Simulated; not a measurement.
# Calculated records

**TlB2: relaxing a made-up structure**

Symmetry: P6/mmm, No. 191, hexagonal system. The conventional cell has a = 3.112 Å, b = 3.112 Å, c = 5.068 Å, α = 90.00°, β = 90.00°, γ = 120.00°. Nearest to Tl lie 12 B at 3.11 Å and 6 Tl at 3.11 Å. B has 3 B at 1.80 Å nearest. Farther neighbours are not listed.

```xyz
3
Lattice="3.1120 0.0000 0.0000 -1.5560 2.6950 0.0000 0.0000 0.0000 5.0683" Properties=species:S:1:pos:R:3 pbc="T T T"
Tl    0.0000    0.0000    0.0000
B     1.5560    0.8983    2.5341
B     0.0000    1.7967    2.5341
```

| Item | Value |
| --- | --- |
| method | DFT, PBE, plane-wave PAW, default files, scalar-relativistic, no spin, cell and ions relaxed at zero pressure |
| program | unnamed code |
| settings | cutoff 420 eV, 8×8×8 k-mesh, Fermi-Dirac occupations, smearing width 0.05 eV |
| cost | 1 run, 11 s in all on 4 threads of Arm Neoverse V1, shared host (the runs of this entry) |
| notes | Spin-orbit coupling is left out, which can matter for elements this heavy. |
| space group, relaxed | P6/mmm |
| conventional cell | a = 3.112, b = 3.112, c = 5.068 Å; α = 90.0°, β = 90.0°, γ = 120.0° |
| volume per atom | 14.17 Å³ (guess 14.14) |

TlB2 relaxes to P6/mmm with a = 3.112, b = 3.112 and c = 5.068 Å. The guessed volume was near the relaxed one.

[Logs are printed without paths, hosts, clocks, repeated set-up lines and the standing remarks that a program may print on its own settings, such as how far it seeks lower states.]

[Hosts, paths, dates, database ids (printed as entryN), source tags and the programs' standing remarks are cut or masked in the printed files.]
